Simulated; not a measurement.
# One crystal, many levels of theory: CsH (rocksalt (001) film, 2 layers)

Aim: the gap of CsH (rocksalt (001) film, 2 layers) at several levels of theory on one structure, with the time that each takes.

Calculated with an electronic-structure code; density functionals, hybrids and G0W0, plane waves, PAW.

### 1. Set-up

The cell holds 4 atoms: 2 Cs and 2 H. Cell: a = 4.509 Å, b = 4.509 Å, c = 29.300 Å, α = 90.0°, β = 90.0°, γ = 90.0°. It derives from CsH. Vacuum lies along c.

The structure was relaxed with LDA (ions only). The runs that relaxed it are not among those shown. Spin-orbit coupling is left out unless a step names it. The Coulomb interaction is cut off across the vacuum.

### 2. LDA on the 4×4×1 mesh

Levels along a band path, at the cheap level, show where the edges lie and whether the meshes to come will hold them.

This step: DFT, LDA, plane waves, PAW; PAW set soft_1.

The input, input.yaml:

```yaml
crystal:
  lattice:
    - [4.5085128368, 0.0, 0.0]
    - [0.0, 4.5085128368, 0.0]
    - [0.0, 0.0, 29.3]
  atoms:
    - { symbol: Cs, position: [0.0, 0.0, 0.4478882943] }
    - { symbol: H, position: [0.5, 0.5, 0.4520930611] }
    - { symbol: Cs, position: [0.5, 0.5, 0.5521117057] }
    - { symbol: H, position: [0.0, 0.0, 0.5479069389] }
  periodic: [true, true, false]
kpoints:
  mp_grid: { grid: [4, 4, 1] }
  band_path:
    path: [[0, 0, 0], [0.5, 0, 0], [0.5, 0.5, 0], [0, 0.5, 0], [0, 0, 0]]
    npoints: 10
hamiltonian:
  xc: lda
  pseudopotentials: { kind: paw, paw: { folder: soft_1 }, xc_functional: pbe }
scf:
  occupations: { method: fermi_dirac, width: 0.02 }
  n_extra_bands: 5
output:
  eigenvalues: true
  forces: true
  stress: true
  write_density: true
  write_potential: true
  elf: true
  volumetric_format: npy
```

Started as:

```sh
$ dft run input.yaml --threads 2 --pin off --max-ram 92160MiB --backend cuda --events-out ev --progress --plain --runs-dir out --devices 1 --max-vram 13GiB
```

Numbers of over 12 decimals in the logs are rounded to 6 here.

Output:

```text
scf.n_extra_bands = 5 over 10 filled bands (N_el = 20.0): the run solves 15 bands
GPUs: using 1 of 1 available (devices: 1).
Engine: dft, x86_64-unknown-linux-gnu
Pseudopotentials: kind: paw
Pseudopotential: Cs, paw, valence charge 9, recommended cutoff 420 eV (normal), soft_1/Cs.paw
Pseudopotential: H, paw, valence charge 1, recommended cutoff 420 eV (normal), soft_1/H.paw
Functional definition: SPW92
  exchange = slater_x
  correlation = pw_c
device memory: the entry about to start is reckoned to put 2.8 GiB on a device that reports 47.9 GiB free (of which the cap on the GPU budget leaves the run 13.0 GiB)
GPU FFT provider: cuFFT
GPU libraries: cuBLAS 13.8.2, cuFFT 12.4.0, cuSOLVER 12.3.4
Crystal: 4 atoms, lattice volume = 595.572 Å³
Basis set: ecut = 420 eV, 11681 PW (Γ)
Bands: 15, of which v1, the nominal top of the filled ones, is band 10 counted from 1 (9 counted from 0)
Symmetry: 16 space group operations
Space group: P4/nmm (ITA 129), of the structure as read, at distance tolerance 8.4e-5 Å
k-points: 6 of 16
Non-local potential: Cs, projectors of the file, l = 0: 3, l = 1: 2, l = 2: 2, l = 3: 2
Non-local potential: H, projectors of the file, l = 0: 2, l = 1: 1
PAW form: soft (Blöchl's): semilocal exchange-correlation on the pseudo side does not see the compensation charge
PAW frozen core: Cs, regenerated for the run's functional, and the local potential with it (the file was generated under x = pbe(κ = 0.804, μ = 0.219515), c = pbe(β = 0.066725))
PAW one-centre angular grid: Cs, 194 points (default); XC on 64 Gauss nodes
PAW one-centre angular grid: H, 110 points (default); XC on 64 Gauss nodes
Initial density: superposition of atomic densities (neutral atoms: chi_scale 0, normalization atom)
Initial wavefunctions: pseudopotential atomic-orbital guess
GPU buffer pool allocated for 204800 grid points (all kernels)
GPU transforms: local potential and band sums: pruned to the plane-wave sphere, on 32×32×200
Functional: x = slater, c = lda
SCF iter   1: F=—  HF=-11043.618140 eV  |F-HF|=—  |Δ(HF+E_count)|=         —  Δρ=1.99e-2  dr2=5.07e0  ethr=3.10e-3  ⟨swp⟩=15.0  Hψ=982  notcnv=0
preconditioner: auto → Resta (q_TF=auto, 1.550 Å⁻¹)  ε∞=1.3  [insulator: Δε(μ)=4.389 eV  Ē_g=10.451 eV  σ=0.020 eV  W_gap=1.00  n_scr=42 (ndim 8)  ℏωp=6.1 eV  f_vac=0.664  D(μ)=0.00/eV (n_scr^D=0)  ε∞_Penn≈1.3  vacuum switching on, ρ_ref=7.9e-3 e/Å³]
SCF iter   2: F=—  HF=-11041.709006 eV  |F-HF|=—  |Δ(HF+E_count)|=    1.91e0  Δρ=4.24e-3  dr2=2.82e-1  ethr=3.10e-3  ⟨swp⟩=3.5  Hψ=235  notcnv=0  defer=6
SCF iter   3: F=—  HF=-11041.641042 eV  |F-HF|=—  |Δ(HF+E_count)|=   6.80e-2  Δρ=2.10e-3  dr2=2.64e-2  ethr=1.41e-3  ⟨swp⟩=2.8  Hψ=183  notcnv=0  defer=6
SCF iter   4: F=—  HF=-11041.644130 eV  |F-HF|=—  |Δ(HF+E_count)|=   3.09e-3  Δρ=5.50e-4  dr2=3.55e-3  ethr=1.32e-4  ⟨swp⟩=4.2  Hψ=170  notcnv=0  defer=6
SCF iter   5: F=—  HF=-11041.644055 eV  |F-HF|=—  |Δ(HF+E_count)|=   7.42e-5  Δρ=7.78e-5  dr2=9.09e-5  ethr=1.78e-5  ⟨swp⟩=3.2  Hψ=175  notcnv=0  defer=6
SCF iter   6: F=—  HF=-11041.644072 eV  |F-HF|=—  |Δ(HF+E_count)|=   1.70e-5  Δρ=1.77e-5  dr2=2.56e-6  ethr=4.55e-7  ⟨swp⟩=3.0  Hψ=186  notcnv=0  defer=6
SCF iter   7: F=—  HF=-11041.644074 eV  |F-HF|=—  |Δ(HF+E_count)|=   1.69e-6  Δρ=3.09e-6  dr2=1.18e-7  ethr=1.28e-8  ⟨swp⟩=2.3  Hψ=144  notcnv=0  defer=6
SCF iter   8: F=-11041.644074 eV  HF=-11041.644074 eV  |F-HF|=3.05e-9  |Δ(HF+E_count)|=   1.44e-8  Δρ=5.03e-7  dr2=5.14e-9  ethr=5.00e-10  ⟨swp⟩=22.7  Hψ=1029  notcnv=0
SCF 1 converged in 8 iterations: F = -11041.644074 eV  dr2 = 5.14e-9
[...]
device memory: the entry about to start is reckoned to put 2.0 GiB on a device that reports 48.1 GiB free (of which the cap on the GPU budget leaves the run 13.0 GiB)
NSCF: frozen V_eff on 41 k-points
WARN: The output density's exchange-correlation potential varies sharply where the density is thin. Do not read a vacuum level from v_tot or v_xc, or from such a field of the output density. On a cell that repeats whose density bears no net charge and no dipole along the vacuum's axis use v_es (v_loc + v_h of the components); under efield.dipole_correction with no amplitude use v_es + v_field, which holds any externa [...]
SCF converged after 8 iterations
Free energy (F): -11041.644074 eV
Harris-Foulkes:  -11041.644074 eV  (|F-HF|=3.05e-9)
Internal energy: -11041.644074 eV  (E = F + TS)
E sigma→0 (E₀):  -11041.644074 eV
Fermi energy:    -2.118051 eV
--- Per-component energies (eV) ---
  E_band       = -253.950309
  E_kinetic    = 312.400895
  E_local      = -10276.663451  (includes V_loc(G=0)·N_el)
  E_nonlocal   = 51.040559
  E_hartree    = 4988.361860
  E_xc         = -372.661801
  E_vxc        = -297.186895  (∫ρ·V_xc dr)
  E_paw        = -9793.863411  (= ΣΔE_a)
  E_vpaw       = -20.259851  (= ΣTr[D̂ρ^β])
  E_aug_tail   = -0.001617  (compensation charges beyond the density's cutoff)
  E_ewald      = 4049.201772
  E_core_change = 0.541119  (= ΣΔE_core)
  E_smearing   = -0.000000  (= −TS)
  E_closure    = -0.000000  (closes the sum)
  Σ components = -11041.644074   (vs F -11041.644074, Δ=0.00e0)
--- Forces (eV/Å), atoms counted from 1 ---
  atom   1  Cs     0.00000000     0.00000000     0.00313372
  atom   2  H      0.00000000     0.00000000     0.00635170
  atom   3  Cs     0.00000000     0.00000000    -0.00313372
  atom   4  H      0.00000000     0.00000000    -0.00635170
  max |Σ_I F_I| component: 8.67e-19 eV/Å
--- 2D stress c σ (N/m, compression-positive) ---
       -1.119999       0.000000       0.000000
        0.000000      -1.119999       0.000000
        0.000000       0.000000       0.000000
  P = ½ c Tr σ = -1.1200 N/m
--- Band table (eV; the first three rows and the last of 6) ---
  k-point 0: bands = [... 6 lower, -11.2870, -11.2870, -4.6882, -4.2791, -0.8596 (-0.8604°), -0.5469 (-0.5501°), -0.0503 (-0.0502°), 0.4879, ... 1 higher]
  k-point 1: bands = [... 6 lower, -11.4141, -11.2902, -4.1396, -3.8355, -0.7475 (-0.7476°), -0.2031 (-0.2049°), 0.1842 (0.1809°), 0.4334, ... 1 higher]
  k-point 2: bands = [... 6 lower, -11.3302, -11.3302, -3.3996, -3.3996, -0.8036, -0.8036, 0.4412, 0.4412, ... 1 higher]
  k-point 5: bands = [... 6 lower, -11.6016, -11.6016, -4.1325, -4.1325, 0.1350, 0.1350, 1.4767, 1.4767, ... 1 higher]
  ° read free of the cell's end (the report's vacuum.weakly_bound_levels)
```

Run time: 9.9 s. Hardware: 1 × NVIDIA H100 80GB HBM3 (shared by 6 runs) with 2 threads of AMD EPYC 7R13 (Zen 3), shared host; peak memory 1 GiB; 10 s of CPU time.

Numbers from this step:

```
filled bands                    : 10
gap                             : 2.530 eV
valence top at                  : k = (0.450, 0.000, 0.000)
conduction bottom at            : k = (0.450, 0.000, 0.000)
least direct gap                : 2.530 eV
cell height                     : 29.30 Å
thickness between outer atoms   : 3.054 Å
ionisation potential (top face) : 3.393 eV
electron affinity (top face)    : 0.8626 eV
```

The gap is direct, at (0.450, 0.000, 0.000).

### 3. LDA+SOC on the 4×4×1 mesh

The many-body steps leave out spin-orbit coupling, so its effect is taken from a two-component run, with twice the bands.

This step: DFT, LDA with spin-orbit coupling, plane waves, PAW; PAW set soft_1.

The input, input.yaml:

```yaml
crystal:
  lattice:
    - [4.5085128368, 0.0, 0.0]
    - [0.0, 4.5085128368, 0.0]
    - [0.0, 0.0, 29.3]
  atoms:
    - { symbol: Cs, position: [0.0, 0.0, 0.4478882943] }
    - { symbol: H, position: [0.5, 0.5, 0.4520930611] }
    - { symbol: Cs, position: [0.5, 0.5, 0.5521117057] }
    - { symbol: H, position: [0.0, 0.0, 0.5479069389] }
  periodic: [true, true, false]
kpoints:
  mp_grid: { grid: [4, 4, 1] }
  band_path:
    path:
      - [0.0, 0.0, 0.0]
      - [0.5, 0.0, 0.0]
      - [0.5, 0.5, 0.0]
      - [0.0, 0.5, 0.0]
      - [0.45, 0.0, 0.0]
    npoints: 1
hamiltonian:
  xc: lda
  pseudopotentials: { kind: paw_fr, paw: { folder: soft_1 }, xc_functional: pbe }
scf:
  occupations: { method: fixed }
  n_extra_bands: 10
magnetization:
  noncollinear: true
  spin_orbit: true
output:
  eigenvalues: true
  forces: true
  stress: true
```

Output:

```text
[...]
GPUs: using 1 of 1 available (devices: 1).
[...]
non-collinear run that drives no moment, with spin-orbit: no starting moment large enough to seed its density (crystal.atoms[].spin), no starting occupations that ask for one, no magnetisation constraint and no magnetic field, so the semilocal B_xc is pinned to zero
[...]
GPU FFT provider: cuFFT
GPU libraries: cuBLAS 13.8.2, cuFFT 12.4.0, cuSOLVER 12.3.4
Crystal: 4 atoms, lattice volume = 595.572 Å³
Basis set: ecut = 420 eV, 11681 PW (Γ)
Bands: 30, of which v1, the nominal top of the filled ones, is band 20 counted from 1 (19 counted from 0)
Symmetry: 16 space group operations + 16 with time reversal
[...]
k-points: 6 of 16
Projection manifold: j_resolved (fully-relativistic pseudo-atomic orbitals)
[...]
atom   3  Cs     0.00000000     0.00000000    -0.00357024
  atom   4  H      0.00000000     0.00000000    -0.00693952
  max |Σ_I F_I| component: 8.67e-19 eV/Å
--- 2D stress c σ (N/m, compression-positive) ---
       -1.125619       0.000000       0.000000
        0.000000      -1.125619       0.000000
        0.000000       0.000000       0.000000
  P = ½ c Tr σ = -1.1256 N/m
--- Band table (eV; the first three rows and the last of 6) ---
  k-point 0: bands = [... 16 lower, -4.6893, -4.6893, -4.2811, -4.2811, -0.8623 (-0.8630°), -0.8623 (-0.8630°), -0.5504 (-0.5535°), -0.5504 (-0.5535°), ... 6 higher]
  k-point 1: bands = [... 16 lower, -4.1399, -4.1399, -3.8375, -3.8375, -0.7499 (-0.7500°), -0.7499 (-0.7500°), -0.2088 (-0.2105°), -0.2088 (-0.2105°), ... 6 higher]
  k-point 2: bands = [... 16 lower, -3.4011, -3.4011, -3.4011, -3.4011, -0.8050, -0.8050, -0.8050, -0.8050, ... 6 higher]
  k-point 5: bands = [... 16 lower, -4.1355, -4.1355, -4.1355, -4.1355, 0.1318, 0.1318, 0.1318, 0.1318, ... 6 higher]
  ° read free of the cell's end (the report's vacuum.weakly_bound_levels)
[key lines of the parts left out:]
SCF converged after 7 iterations
Magnetization: |M| = 0.0000 μB,  M = (+0.0000, +0.0000, +0.0000) μB
Free energy (F): -11049.850933 eV
Fermi energy:    -3.401139 eV
```

Run time: 7.8 s. Hardware: 1 × NVIDIA H100 80GB HBM3 (shared by 6 runs) with 2 threads; peak memory 1 GiB.

This step gave:

```
gap                             : 2.530 eV
valence top at                  : k = (0.450, 0.000, 0.000)
conduction bottom at            : k = (0.450, 0.000, 0.000)
least direct gap                : 2.530 eV
cell height                     : 29.30 Å
thickness between outer atoms   : 3.054 Å
ionisation potential (top face) : 3.394 eV
electron affinity (top face)    : 0.8640 eV
```

The gap is that of LDA.

### 4. HSE06 on the 4×4×1 mesh

The screened hybrid is the usual rung above semilocal functionals: a quarter of exact exchange, cut off beyond a few ångström.

This step: DFT, HSE06, plane waves, PAW; PAW set soft_1.

input.yaml, the sections that differ from step 3:

```yaml
hamiltonian:
  xc: hse06
  pseudopotentials: { kind: paw, paw: { folder: soft_1 } }
scf:
  occupations: { method: fixed }
  n_extra_bands: 5
output:
  eigenvalues: true
# crystal, kpoints: as in step 3
# magnetization: removed
```

Output:

```text
[...]
GPUs: using 1 of 1 available (devices: 1).
[...]
davidson cushion auto → on  (no smearing: the cushion is to keep the highest requested band from converging to the state above it; pin scf.eigensolver.cushion to override)
[...]
GPU FFT provider: cuFFT
GPU libraries: cuBLAS 13.8.2, cuFFT 12.4.0, cuSOLVER 12.3.4
Crystal: 4 atoms, lattice volume = 595.572 Å³
Basis set: ecut = 420 eV, 11681 PW (Γ)
[...]
k-point 0: bands = [... 6 lower, -12.1025, -12.1025, -5.0030, -4.6662, -0.5914, -0.3795, 0.5804, 0.6885, ... 1 higher]
  k-point 1: bands = [... 6 lower, -12.2295, -12.1060, -4.4624, -4.2221, -0.3199, 0.0121, 0.8173, 1.0984, ... 1 higher]
  k-point 2: bands = [... 6 lower, -12.1461, -12.1461, -3.7929, -3.7929, -0.0106, -0.0106, 0.9820, 0.9820, ... 1 higher]
  k-point 5: bands = [... 6 lower, -12.4141, -12.4141, -4.5402, -4.5402, 0.9948, 0.9948, 2.1119, 2.1119, ... 1 higher]
  the weakly bound empty levels are not read free of the cell's end (exact_exchange)
[key lines of the parts left out:]
Free energy (F): -11383.970753 eV
Fermi energy:    -3.792933 eV
```

Wall time 24 s (1 × NVIDIA H100 80GB HBM3 (shared by 6 runs) with 2 threads); peak memory 1.3 GiB; 28 s of CPU time.

Numbers from this step:

- gap: 3.202 eV
- valence top at: X
- conduction bottom at: Γ
- least direct gap: 3.695 eV
- ionisation potential (top face): 3.793 eV
- electron affinity (top face): 0.5913 eV

The gap stands +0.67 eV against LDA, and the conduction bottom moves to Γ.

### 5. G0W0@LDA, 4×4×1 mesh, 708 empty bands, screening to 65 eV, PAW set soft_1 files

Now the one-shot GW correction: screening in the RPA, then the self-energy of the levels asked for. This step takes PAW set soft_1 files.

This step: G0W0 on LDA, plane waves, PAW; PAW set soft_1.

The input, input.yaml:

```yaml
crystal:
  lattice:
    - [4.5085128368, 0.0, 0.0]
    - [0.0, 4.5085128368, 0.0]
    - [0.0, 0.0, 29.3]
  atoms:
    - { symbol: Cs, position: [0.0, 0.0, 0.4478882943] }
    - { symbol: H, position: [0.5, 0.5, 0.4520930611] }
    - { symbol: Cs, position: [0.5, 0.5, 0.5521117057] }
    - { symbol: H, position: [0.0, 0.0, 0.5479069389] }
  periodic: [true, true, false]
kpoints:
  mp_grid: { grid: [4, 4, 1] }
hamiltonian:
  xc: lda
  pseudopotentials: { kind: paw, paw: { folder: soft_1 }, xc_functional: pbe }
scf:
  occupations: { method: fixed }
  convergence: { dr2_threshold: 1.0e-10 }
gw:
  n_empty_bands: 708
  ecut_chi: 65.0
  qp_bands: [v2, c2]
  qp_kpoints: band_edges
  screening: { model: contour_deformation }
```

Output:

```text
GPUs: using 1 of 1 available (devices: 1).
[...]
GPU FFT provider: cuFFT
GPU libraries: cuBLAS 13.8.2, cuFFT 12.4.0, cuSOLVER 12.3.4
Crystal: 4 atoms, lattice volume = 595.572 Å³
Basis set: ecut = 420 eV, 11681 PW (Γ)
Bands: 14, of which v1, the nominal top of the filled ones, is band 10 counted from 1 (9 counted from 0)
[... 1 set-up line as in the run before ...]
[...]
k-points: 6 of 16
[...]
2    10     -3.3995   -13.6973     1.7875   -10.4713  0.7495    -4.9185    -4.8380  root
[...]
4     9     -3.7890   -13.2498     1.9082    -9.9072  0.7397    -5.3194    -5.2234  root
     4    10     -3.7890   -13.2498     1.9082    -9.9072  0.7397    -5.3194    -5.2234  root
     4    11     -0.1389    -3.2924    -2.7229    -7.2801  0.8278     1.1755     1.1259  root
     4    12     -0.1389    -3.2924    -2.7229    -7.2801  0.8278     1.1755     1.1259  root
[key lines of the parts left out:]
SCF converged after 9 iterations
Free energy (F): -11041.644074 eV
Fermi energy:    -3.399529 eV
```

Elapsed: 30 s, on 1 × NVIDIA H100 80GB HBM3 (shared by 6 runs) with 2 threads; peak memory 2.5 GiB; 47 s of CPU time.

Numbers from this step:

```
bands summed                                 : 718
plane waves in the screening matrix          : 679
G0W0 gap on the mesh                         : 4.676 eV
k of the valence top                         : 0, -0.5, 0
k of the conduction bottom                   : 0, 0, 0
starting gap on the mesh                     : 2.540 eV
least direct G0W0 gap on the computed points : 5.268 eV
```

The gap on the mesh goes from 2.54 eV to 4.68 eV, a correction of +2.14 eV. Between the two edge states, bare exchange in place of the xc potential would open the gap by 5.28 eV, and correlation takes back 3.14 eV.

### 6. All levels together

Times are wall times on 1 × NVIDIA H100 80GB HBM3 (shared by 6 runs) with 2 threads of AMD EPYC 7R13 (Zen 3), shared host, good to a factor of about two. G0W0 rows are gaps on the mesh, lowered by the amount that the mesh misses the start's edges, a rough step that assumes the same correction there, and left as they are where G0W0 moved an edge. Each GW time includes its own self-consistent start, and the row with a band path holds that path's cost.

```tsv
level	mesh	empty bands, cutoff	gap (eV)	least direct gap (eV)	time
LDA	4×4×1	-	2.53	2.53	9.9 s
LDA+SOC	4×4×1	-	2.53	2.53	7.8 s
HSE06	4×4×1	-	3.20	3.70	24 s
G0W0@LDA	4×4×1	708, 65 eV	4.67	-	30 s
```

### 7. Outcome

| Property | Result |
| --- | --- |
| LDA | 2.53 eV |
| LDA+SOC | 2.53 eV |
| HSE06 | 3.20 eV |
| G0W0@LDA | 4.67 eV (718 bands) |
| how G0W0 is read | gap on the mesh, lowered by the amount that the mesh misses the start's edges, a rough step that assumes the same correction there |
| known limits | not at the basis limit; coarse mesh for a sheet; no spin-orbit coupling |

No functional comes within 0.25 eV of G0W0@LDA. Of the functionals, HSE06 lies nearest G0W0@LDA (−1.46 eV). Spin-orbit coupling changes the LDA gap by +0.0004 eV; only rows marked SOC hold it. Bands and cutoff are finite, so the gap is not at the basis limit. The miss can reach some tenths of an eV and take either sign; the mesh is an error of its own. In a film the band edges may be surface states, so its gap need not approach the bulk's. At these cutoffs the gaps of films stand short of the band limit, often by tenths of an eV, while the trend with thickness is less touched. The mesh in the plane is coarse for a sheet; gap and any exciton binding can still move on denser ones.

[Paths, hosts, dates, memory and timing lines, banners, echoed tables and standing remarks are left out of the program output.]

[Logs are printed without paths, hosts, clocks, repeated set-up lines and the standing remarks that a program may print on its own settings, such as how far it seeks lower states.]

[Runs of the session that timed out or met a known fault of the program may be left out.]

[Cells called generated may have been cut or substituted from an entry of the Crystallography Open Database or the Materials Project.]

[Hosts, paths, dates, database ids (printed as entryN), source tags and the programs' standing remarks are cut or masked in the printed files.]
